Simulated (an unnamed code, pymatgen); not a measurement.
**Powder indexing, worked**

A single-phase powder gives the lines below with Cu Kα1 X-rays, λ = 1.54056 Å. Its formula is SrTiP2. Its calculated density is 3.19 g/cm³.

Calculated pattern (pymatgen): kinematic powder X-ray diffraction, neutral independent atoms without anomalous dispersion, Lorentz-polarisation factor of an unpolarised beam without monochromator, no thermal factor. Listed are lines of intensity 0.1 or more between 0° and 40°.

```
2θ (°)      I
16.468    2.2
25.523   20.9
27.786  100.0
30.527   17.7
33.290    0.5
34.315    4.8
36.406   32.6
```

**Task.** Index the lines, give the cell and say what the absences tell of the space group.

The lines index on tetragonal axes, where 1/d² = (h² + k²)/a² + l²/c². Least squares over the listed lines gives 1/a² = 0.020559 and 1/c² = 0.014012 Å⁻².

```
2θ (°)  1/d² obs  hkl  1/d² calc
16.468   0.03457  101    0.03457
25.523   0.08224  200    0.08223
27.786   0.09717  112    0.09717
30.527   0.11681  211    0.11681
33.290   0.13828  202    0.13828
34.315   0.14667  103    0.14667
36.406   0.16447  220    0.16447
```

Cell: a = 6.9743 Å, c = 8.4478 Å; volume 410.9 Å³.

All indices obey h+k+l=2n, so the lattice is body-centred (I). Further conditions: hhl: 2h+l=4n (conditions on zones mark glide planes, those on rows screw axes). Absences alone leave I4_1md and I-42d; intensities must choose among them. The listed lines don't settle it: they also obey conditions that the true group lacks (for one, hk0: k=2n), since the lines that break them are weak, overlapped or out of range. Groups such as I4_1/amd and I4_1/a, each with conditions of its own, can't be excluded from this list.

Z = ρV/(1.6605 M) = 3.19 × 410.9/(1.6605 × 197.43) = 4.00, so Z = 4.

Structure used (SrTiP2, I-42d (no. 122)):

| site | atom | x | y | z |
| --- | --- | --- | --- | --- |
| 4a | Sr | 0 | 1/2 | 1/4 |
| 4b | Ti | 1/2 | 0 | 1/4 |
| 8d | P | 1/4 | 0.8252 | 3/8 |

The structure is made up (other elements in a known structure type) and was relaxed with DFT (r2SCAN) in that symmetry; it need not be stable.

Run times and hardware (SrTiP2), all on 4 threads of Arm Neoverse V1, shared host:

| program | run | level | atoms | k-mesh | cutoff | wall time |
| --- | --- | --- | --- | --- | --- | --- |
| pymatgen | X-ray powder pattern | – | – | – | – | 1.3 s |
| unnamed code | cell relaxation | r2SCAN | 8 | 6×6×6 | 500 eV | 3 min |

[Logs are printed without paths, hosts, clocks, repeated set-up lines and the standing remarks that a program may print on its own settings, such as how far it seeks lower states.]

[A formula made up here can match a known compound.]
